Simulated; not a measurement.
# N on Ru(0001): change of the work function, part 2 of 4

Aim: the work function of Ru(0001) at several coverages of N (fcc site), and the dipole that each adsorbate carries.

Plane-wave DFT, PBE, built-in PAW.

So far, work function, upper face (eV): step 2 (the clean slab) 5.05.

## 3. The covered slab, k-mesh 4×4×1, coverage 0.111 ML

System of this step: N/Ru(0001). The cell holds 37 atoms: 36 Ru and 1 N. Cell: a = 8.100 Å, b = 8.100 Å, c = 25.983 Å, α = 90.0°, β = 90.0°, γ = 60.0°. Vacuum lies along c.

The clean slab as it ended is repeated in the plane and the adsorbate is set on one face; the cell's size fixes the coverage, and the k-mesh shrinks with it to keep the sampling density about even. Adsorbate and upper layers relax, since the dipole depends on the height.

Contents of input.yaml:

```yaml
crystal:
  lattice:
    - [8.1, 0.0, 0.0]
    - [4.05, 7.0148057706, 0.0]
    - [0.0, 0.0, 25.9830787764]
  atoms:
    - { symbol: Ru, position: [0.2222222222, 0.2222222222, 0.3463792754] }
    - { symbol: Ru, position: [0.0, 0.0, 0.4286789913] }
    - { symbol: Ru, position: [0.2222222222, 0.2222222222, 0.511724914] }
    - { symbol: Ru, position: [0.0, 0.0, 0.5919740069] }
    - { symbol: Ru, position: [0.2222222222, 0.5555555556, 0.3463792754] }
    - { symbol: Ru, position: [0.0, 0.3333333333, 0.4286789913] }
    - { symbol: Ru, position: [0.2222222222, 0.5555555556, 0.511724914] }
    - { symbol: Ru, position: [0.0, 0.3333333333, 0.5919740069] }
    - { symbol: Ru, position: [0.2222222222, 0.8888888889, 0.3463792754] }
    - { symbol: Ru, position: [0.0, 0.6666666667, 0.4286789913] }
    - { symbol: Ru, position: [0.2222222222, 0.8888888889, 0.511724914] }
    - { symbol: Ru, position: [0.0, 0.6666666667, 0.5919740069] }
    - { symbol: Ru, position: [0.5555555556, 0.2222222222, 0.3463792754] }
    - { symbol: Ru, position: [0.3333333333, 0.0, 0.4286789913] }
    - { symbol: Ru, position: [0.5555555556, 0.2222222222, 0.511724914] }
    - { symbol: Ru, position: [0.3333333333, 0.0, 0.5919740069] }
    - { symbol: Ru, position: [0.5555555556, 0.5555555556, 0.3463792754] }
    - { symbol: Ru, position: [0.3333333333, 0.3333333333, 0.4286789913] }
    - { symbol: Ru, position: [0.5555555556, 0.5555555556, 0.511724914] }
    - { symbol: Ru, position: [0.3333333333, 0.3333333333, 0.5919740069] }
    - { symbol: Ru, position: [0.5555555556, 0.8888888889, 0.3463792754] }
    - { symbol: Ru, position: [0.3333333333, 0.6666666667, 0.4286789913] }
    - { symbol: Ru, position: [0.5555555556, 0.8888888889, 0.511724914] }
    - { symbol: Ru, position: [0.3333333333, 0.6666666667, 0.5919740069] }
    - { symbol: Ru, position: [0.8888888889, 0.2222222222, 0.3463792754] }
    - { symbol: Ru, position: [0.6666666667, 0.0, 0.4286789913] }
    - { symbol: Ru, position: [0.8888888889, 0.2222222222, 0.511724914] }
    - { symbol: Ru, position: [0.6666666667, 0.0, 0.5919740069] }
    - { symbol: Ru, position: [0.8888888889, 0.5555555556, 0.3463792754] }
    - { symbol: Ru, position: [0.6666666667, 0.3333333333, 0.4286789913] }
    - { symbol: Ru, position: [0.8888888889, 0.5555555556, 0.511724914] }
    - { symbol: Ru, position: [0.6666666667, 0.3333333333, 0.5919740069] }
    - { symbol: Ru, position: [0.8888888889, 0.8888888889, 0.3463792754] }
    - { symbol: Ru, position: [0.6666666667, 0.6666666667, 0.4286789913] }
    - { symbol: Ru, position: [0.8888888889, 0.8888888889, 0.511724914] }
    - { symbol: Ru, position: [0.6666666667, 0.6666666667, 0.5919740069] }
    - { symbol: "N", position: [0.1111111111, 0.1111111111, 0.6536207246] }
kpoints:
  mp_grid: { grid: [4, 4, 1] }
hamiltonian:
  xc: pbe
scf:
  occupations: { method: fermi_dirac, width: 0.1 }
  convergence: { dr2_threshold: 1.0e-08 }
efield:
  axis: 3
  dipole_correction: true
  ramp_position: 0.97
  ramp_width: 0.06
relax:
  f_tol: 0.02
  max_steps: 60
  constraints:
    - { sites: [0, 1, 4, 5, 8, 9, 12, 13, 16, 17, 20, 21, 24, 25, 28, 29, 32, 33] }
output:
  write_potential: true
  write_density: true
  volumetric_format: npy
```

Started as:

```
dft run input.yaml --threads 4 --pin off --max-ram 16384MiB --backend cpu --events-out ev --progress --plain --runs-dir out
```

Numbers of over 12 decimals in the logs are rounded to 6 here.

The program printed:

```text
[...]
Crystal: 37 atoms, lattice volume = 1476.357 Å³
Basis set: ecut = 420 eV, 28905 PW (Γ), exchange–correlation on 120×120×360 points (8 copies of the dense FFT grid, shifted against one another)
Bands: 349, of which v1, the nominal top of the filled ones, is band 291 counted from 1 (290 counted from 0)
Symmetry: 6 space group operations
[...]
k-points: 4 of 16 (time reversal used)
[...]
SCF iter   1: F=—  HF=-211997.781744 eV  |F-HF|=—  |Δ(HF+E_count)|=         —  Δρ=9.59e-3  dr2=7.23e0  ethr=1.77e-3  p=-0.130 e·Å  D=-1.59e-2 V/Å  ΔV_dip=0.41 eV  dr2_dipole=2.49e-1  V_vac-E_F(+/−)=5.12/4.71 eV  ⟨swp⟩=7.8  Hψ=6005  notcnv=0  defer=2
[...]
SCF iter  10: F=-211997.610796 eV  HF=-211997.610796 eV  |F-HF|=6.17e-8  |Δ(HF+E_count)|=   9.18e-8  Δρ=6.42e-7  dr2=9.51e-9  ethr=1.72e-12  p=-0.160 e·Å  D=-1.96e-2 V/Å  ΔV_dip=0.51 eV  dr2_dipole=1.00e-9  V_vac-E_F(+/−)=5.57/5.07 eV  ⟨swp⟩=8.2  Hψ=10840  notcnv=0
SCF 1 converged in 10 iterations: F = -211997.610796 eV  dr2 = 9.51e-9
[...]
relax step   1: F+E_penalty+E_count = -211997.61079573 eV  Δ(F+E_penalty+E_count) = +0.000e0 eV  max|allowed force component| = 4.132e0 eV/Å  Δτ_max = 0.0000 Å  (10 SCF iters, accepted)
[...]
SCF iter  10: F=-211998.741411 eV  HF=-211998.741411 eV  |F-HF|=2.76e-8  |Δ(HF+E_count)|=   1.16e-7  Δρ=4.65e-7  dr2=4.62e-9  ethr=1.72e-12  p=-0.096 e·Å  D=-1.18e-2 V/Å  ΔV_dip=0.31 eV  dr2_dipole=6.47e-12  V_vac-E_F(+/−)=5.37/5.07 eV  ⟨swp⟩=10.2  Hψ=9833  notcnv=0
SCF 2 converged in 10 iterations: F = -211998.741411 eV  dr2 = 4.62e-9
relax step   2: F+E_penalty+E_count = -211998.74141094 eV  Δ(F+E_penalty+E_count) = -1.131e0 eV  max|allowed force component| = 1.960e0 eV/Å  Δτ_max = 0.1968 Å  (10 SCF iters, accepted)
SCF iter   1: F=—  HF=-211998.993878 eV  |F-HF|=—  |Δ(HF+E_count)|=         —  Δρ=4.42e-3  dr2=2.88e-1  ethr=6.52e-4  p=-0.096 e·Å  D=-1.18e-2 V/Å  ΔV_dip=0.31 eV  dr2_dipole=3.10e-2  V_vac-E_F(+/−)=5.37/5.06 eV  ⟨swp⟩=5.0  Hψ=3504  notcnv=0  defer=3
[...]
SCF iter  10: F=-211998.935649 eV  HF=-211998.935649 eV  |F-HF|=2.60e-8  |Δ(HF+E_count)|=   1.54e-7  Δρ=3.80e-7  dr2=3.89e-9  ethr=1.72e-12  p=-0.041 e·Å  D=-4.98e-3 V/Å  ΔV_dip=0.13 eV  dr2_dipole=1.03e-11  V_vac-E_F(+/−)=5.20/5.07 eV  ⟨swp⟩=10.2  Hψ=9772  notcnv=0
SCF 3 converged in 10 iterations: F = -211998.935649 eV  dr2 = 3.89e-9
[...]
relax step   3: F+E_penalty+E_count = -211998.93564875 eV  Δ(F+E_penalty+E_count) = -1.942e-1 eV  max|allowed force component| = 7.071e-1 eV/Å  Δτ_max = 0.1986 Å  (10 SCF iters, accepted)
[...]
relax step   4: F+E_penalty+E_count = -211998.97128322 eV  Δ(F+E_penalty+E_count) = -3.563e-2 eV  max|allowed force component| = 8.408e-2 eV/Å  Δτ_max = 0.0368 Å  (9 SCF iters, accepted)
[...]
relax step   5: F+E_penalty+E_count = -211998.97455618 eV  Δ(F+E_penalty+E_count) = -3.273e-3 eV  max|allowed force component| = 5.003e-2 eV/Å  Δτ_max = 0.0203 Å  (8 SCF iters, accepted)
SCF iter   1: F=—  HF=-211998.973253 eV  |F-HF|=—  |Δ(HF+E_count)|=         —  Δρ=1.54e-4  dr2=3.06e-4  ethr=1.22e-6  p=-0.039 e·Å  D=-4.78e-3 V/Å  ΔV_dip=0.12 eV  dr2_dipole=1.53e-5  V_vac-E_F(+/−)=5.20/5.07 eV  ⟨swp⟩=3.2  Hψ=2314  notcnv=0  defer=7
[...]
SCF iter   7: F=-211998.974717 eV  HF=-211998.974717 eV  |F-HF|=2.02e-8  |Δ(HF+E_count)|=   9.11e-8  Δρ=2.77e-7  dr2=1.74e-9  ethr=1.72e-12  p=-0.037 e·Å  D=-4.58e-3 V/Å  ΔV_dip=0.12 eV  dr2_dipole=9.40e-11  V_vac-E_F(+/−)=5.19/5.07 eV  ⟨swp⟩=10.0  Hψ=9395  notcnv=0
SCF 6 converged in 7 iterations: F = -211998.974717 eV  dr2 = 1.74e-9
relax step   6: F+E_penalty+E_count = -211998.97471736 eV  Δ(F+E_penalty+E_count) = -1.612e-4 eV  max|allowed force component| = 6.510e-3 eV/Å  Δτ_max = 0.0068 Å  (7 SCF iters, accepted)
NSCF: frozen V_eff on 4 k-points
[...]
SCF converged after 7 iterations
Free energy (F): -211998.974717 eV
[...]
Internal energy: -211997.611543 eV  (E = F + TS)
E sigma→0 (E₀):  -211998.293130 eV
Entropy (-TS):   -1.363174 eV (-36.843 meV/atom)
Fermi energy:    4.477450 eV
Dipole field:    D = -0.004583 V/Å  (p = -0.037389 e·Å, saw-weighted, corrected)
Work function:   Φ+ = 5.1928 eV   Φ− = 5.0737 eV
[...]
--- Forces (eV/Å), atoms counted from 1 ---
  atom   1  Ru    -0.02093692    -0.01208794     0.45397083
  atom   2  Ru    -0.00850333    -0.00490940    -0.32446416
  atom   3  Ru    -0.00080329    -0.00046378     0.00135399
  atom   4  Ru    -0.00126542    -0.00073059    -0.00355163
  atom   5  Ru    -0.07655577     0.04419950     0.58378427
  atom   6  Ru    -0.00000000     0.00981880    -0.32446416
  atom   7  Ru    -0.00060952     0.00035190     0.00003018
  atom   8  Ru     0.00000000     0.00146118    -0.00355163
  atom   9  Ru     0.00000000     0.02417588     0.45397083
  atom  10  Ru     0.11881212    -0.06859621    -0.67673555
  atom  11  Ru    -0.00000000     0.00092756     0.00135399
  atom  12  Ru     0.00016189    -0.00009347    -0.00011775
  atom  13  Ru     0.00000000    -0.08839899     0.58378427
  atom  14  Ru     0.00850333    -0.00490940    -0.32446416
  atom  15  Ru     0.00000000    -0.00070381     0.00003018
  atom  16  Ru     0.00126542    -0.00073059    -0.00355163
  atom  17  Ru     0.07655577     0.04419950     0.58378427
  atom  18  Ru    -0.01602516    -0.00925213    -0.48017582
  atom  19  Ru     0.00060952     0.00035190     0.00003018
  atom  20  Ru    -0.00043440    -0.00025080    -0.00063599
  atom  21  Ru     0.00656548    -0.00379058     0.44529253
  atom  22  Ru    -0.00000000     0.01850426    -0.48017582
  atom  23  Ru    -0.00151632     0.00087545    -0.00092147
  atom  24  Ru    -0.00000000     0.00050160    -0.00063599
  atom  25  Ru     0.02093692    -0.01208794     0.45397083
  atom  26  Ru    -0.00000000     0.13719242    -0.67673555
  atom  27  Ru     0.00080329    -0.00046378     0.00135399
  atom  28  Ru     0.00000000     0.00018693    -0.00011775
  atom  29  Ru     0.00000000     0.00758117     0.44529253
  atom  30  Ru     0.01602516    -0.00925213    -0.48017582
  atom  31  Ru     0.00000000    -0.00175089    -0.00092147
  atom  32  Ru     0.00043440    -0.00025080    -0.00063599
  atom  33  Ru    -0.00656548    -0.00379058     0.44529253
  atom  34  Ru    -0.11881212    -0.06859621    -0.67673555
  atom  35  Ru     0.00151632     0.00087545    -0.00092147
  atom  36  Ru    -0.00016189    -0.00009347    -0.00011775
  atom  37  N      0.00000000    -0.00000000     0.00650983
  max |Σ_I F_I| component: 1.90e-6 eV/Å
--- Band table (eV) ---
  k-point 0: bands = [... 287 lower, 4.6978, 4.6978, 4.7345, 4.7976, 4.8061, 4.8061, 4.8175, 4.8377, ... 54 higher]
  k-point 1: bands = [... 287 lower, 4.3827, 4.4086, 4.4587, 4.4962, 4.5604, 4.5900, 4.6598, 4.7101, ... 54 higher]
  k-point 2: bands = [... 287 lower, 4.2008, 4.3065, 4.3311, 4.4701, 4.5240, 4.5594, 4.6365, 4.6942, ... 54 higher]
  k-point 3: bands = [... 287 lower, 4.2321, 4.2696, 4.3161, 4.4040, 4.4491, 4.4746, 4.5289, 4.5864, ... 54 higher]
--- Relaxed structure (6 steps of the walk, 6 accepted, 0 SCFs on fresh bases) ---
  F+E_penalty+E_count = -211998.97471736 eV   max|allowed force component| = 6.510e-3 eV/Å
  atoms:
    - { symbol: Ru, position: [0.222222, 0.222222, 0.3463792754] }
    - { symbol: Ru, position: [1.1111101403313757e-11, 1.1111101403313755e-11, 0.4286789913] }
    - { symbol: Ru, position: [0.221729, 0.221729, 0.511397] }
    - { symbol: Ru, position: [-0.00317558, -0.00317558, 0.596445] }
    - { symbol: Ru, position: [0.222222, 0.555556, 0.3463792754] }
    - { symbol: Ru, position: [1.1111139786024182e-11, 0.333333, 0.4286789913] }
    - { symbol: Ru, position: [0.220998, 0.556167, 0.511400] }
    - { symbol: Ru, position: [-0.00317558, 0.339684, 0.596445] }
    - { symbol: Ru, position: [0.222222, 0.888889, 0.3463792754] }
    - { symbol: Ru, position: [-2.2222168549745902e-11, 0.666667, 0.4286789913] }
    - { symbol: Ru, position: [0.221729, 0.889875, 0.511397] }
    - { symbol: Ru, position: [0.000874483, 0.666229, 0.591294] }
    - { symbol: Ru, position: [0.555556, 0.222222, 0.3463792754] }
    - { symbol: Ru, position: [0.333333, 1.1111101403313755e-11, 0.4286789913] }
    - { symbol: Ru, position: [0.556167, 0.220998, 0.511400] }
    - { symbol: Ru, position: [0.339684, -0.00317558, 0.596445] }
    - { symbol: Ru, position: [0.555556, 0.555556, 0.3463792754] }
    - { symbol: Ru, position: [0.333333, 0.333333, 0.4286789913] }
    - { symbol: Ru, position: [0.556167, 0.556167, 0.511400] }
    - { symbol: Ru, position: [0.337072, 0.337072, 0.591411] }
    - { symbol: Ru, position: [0.555556, 0.888889, 0.3463792754] }
    - { symbol: Ru, position: [0.333333, 0.666667, 0.4286789913] }
    - { symbol: Ru, position: [0.555855, 0.888739, 0.510945] }
    - { symbol: Ru, position: [0.337072, 0.659190, 0.591411] }
    - { symbol: Ru, position: [0.888889, 0.222222, 0.3463792754] }
    - { symbol: Ru, position: [0.666667, -2.222223468803194e-11, 0.4286789913] }
    - { symbol: Ru, position: [0.889875, 0.221729, 0.511397] }
    - { symbol: Ru, position: [0.666229, 0.000874483, 0.591294] }
    - { symbol: Ru, position: [0.888889, 0.555556, 0.3463792754] }
    - { symbol: Ru, position: [0.666667, 0.333333, 0.4286789913] }
    - { symbol: Ru, position: [0.888739, 0.555855, 0.510945] }
    - { symbol: Ru, position: [0.659190, 0.337072, 0.591411] }
    - { symbol: Ru, position: [0.888889, 0.888889, 0.3463792754] }
    - { symbol: Ru, position: [0.666667, 0.666667, 0.4286789913] }
    - { symbol: Ru, position: [0.888739, 0.888739, 0.510945] }
    - { symbol: Ru, position: [0.666229, 0.666229, 0.591294] }
    - { symbol: N, position: [0.111111, 0.111111, 0.637560] }
```

It took 11 min on 4 threads of Arm Neoverse V1, shared host; peak memory 8.7 GiB; 34 min of CPU time.

This run has no spin polarisation although its electron count is odd.

The steps of the relaxation:

```csv
step,energy less that of the first step (eV),largest force component (eV/Å)
1,0.0000,4.1320
2,-1.1306,1.9603
3,-1.3249,0.7071
4,-1.3605,0.0841
5,-1.3638,0.0500
6,-1.3639,0.0065
```

The run keeps the 6 symmetry operations that it works with, so distortions that break them were not tested.

The atoms that moved most (Å):

```
atom      dx      dy      dz  length
 N37   0.000   0.000  -0.417   0.417
 Ru4  -0.039  -0.022   0.116   0.124
Ru16   0.039  -0.022   0.116   0.124
 Ru8   0.000   0.045   0.116   0.124
Ru24   0.000  -0.052  -0.015   0.054
Ru32  -0.045   0.026  -0.015   0.054
Ru20   0.045   0.026  -0.015   0.054
Ru23   0.002  -0.001  -0.020   0.020
```

The relaxed structure:

```
Ru N
1.0
     8.10000    0.00000    0.00000
     4.05000    7.01481    0.00000
     0.00000    0.00000   25.98308
Ru N
36 1
Cartesian
  2.7000 1.5588 9.0000
  0.0000 0.0000 11.1384
  2.6940 1.5554 13.2877
  -0.0386 -0.0223 15.4975
  4.0500 3.8971 9.0000
  1.3500 2.3383 11.1384
  4.0426 3.9014 13.2877
  1.3500 2.3828 15.4975
  5.4000 6.2354 9.0000
  2.7000 4.6765 11.1384
  5.4000 6.2423 13.2877
  2.7053 4.6735 15.3636
  5.4000 1.5588 9.0000
  2.7000 0.0000 11.1384
  5.4000 1.5503 13.2877
  2.7386 -0.0223 15.4975
  6.7500 3.8971 9.0000
  4.0500 2.3383 11.1384
  6.7574 3.9014 13.2877
  4.0954 2.3645 15.3667
  8.1000 6.2354 9.0000
  5.4000 4.6765 11.1384
  8.1018 6.2343 13.2759
  5.4000 4.6241 15.3667
  8.1000 1.5588 9.0000
  5.4000 0.0000 11.1384
  8.1060 1.5554 13.2877
  5.4000 0.0061 15.3636
  9.4500 3.8971 9.0000
  6.7500 2.3383 11.1384
  9.4500 3.8992 13.2759
  6.7046 2.3645 15.3667
  10.8000 6.2354 9.0000
  8.1000 4.6765 11.1384
  10.7982 6.2343 13.2759
  8.0947 4.6735 15.3636
  1.3500 0.7794 16.5658
```

Numbers from this step:

- energy at zero smearing: -211998.2931 eV
- work function, upper face: 5.193 eV
- work function, lower face: 5.074 eV
- dipole along the normal: -0.03739 e·Å
- step between the vacuum levels: 0.1191 eV

Running mean over 2.138 Å of the planar mean; the ramp of the sawtooth is left out. Electron's electrostatic potential energy less the Fermi level against z:

z (Å), electron's electrostatic potential energy less the Fermi level (eV) and a bar from the least value:
```
        4        5.1 ##############################
        5        5.1 ##############################
        6        5.0 ##############################
        7        3.9 ############################
        8       -6.3 #############
        9      -14.2 #
       10      -14.7 
       11      -14.8 
       12      -14.8 
       13      -14.9 
       14      -15.0 
       15      -14.7 
       16      -12.2 ####
       17        1.1 ########################
       18        4.8 #############################
       19        5.2 ##############################
       20        5.2 ##############################
       21        5.2 ##############################
       22        5.2 ##############################
```

The relaxation took 6 steps and lowered the energy by 1.4 eV; the largest force on the free atoms ends at 0.0065 eV/Å.

The covered face has 5.19 eV, +0.15 eV against the clean one; the bare back face has moved by -0.00 eV, a measure of how thin the slab is.

(Part 2 of 4 ends here.)

[Logs are printed without paths, hosts, clocks, repeated set-up lines and the standing remarks that a program may print on its own settings, such as how far it seeks lower states.]

[Hosts, paths, dates, database ids (printed as entryN), source tags and the programs' standing remarks are cut or masked in the printed files.]

[Maps of the electrostatic potential energy from the program leave out the sawtooth potential of an applied field or a dipole correction, so their vacuum need not be flat; planar profiles and work functions include it.]
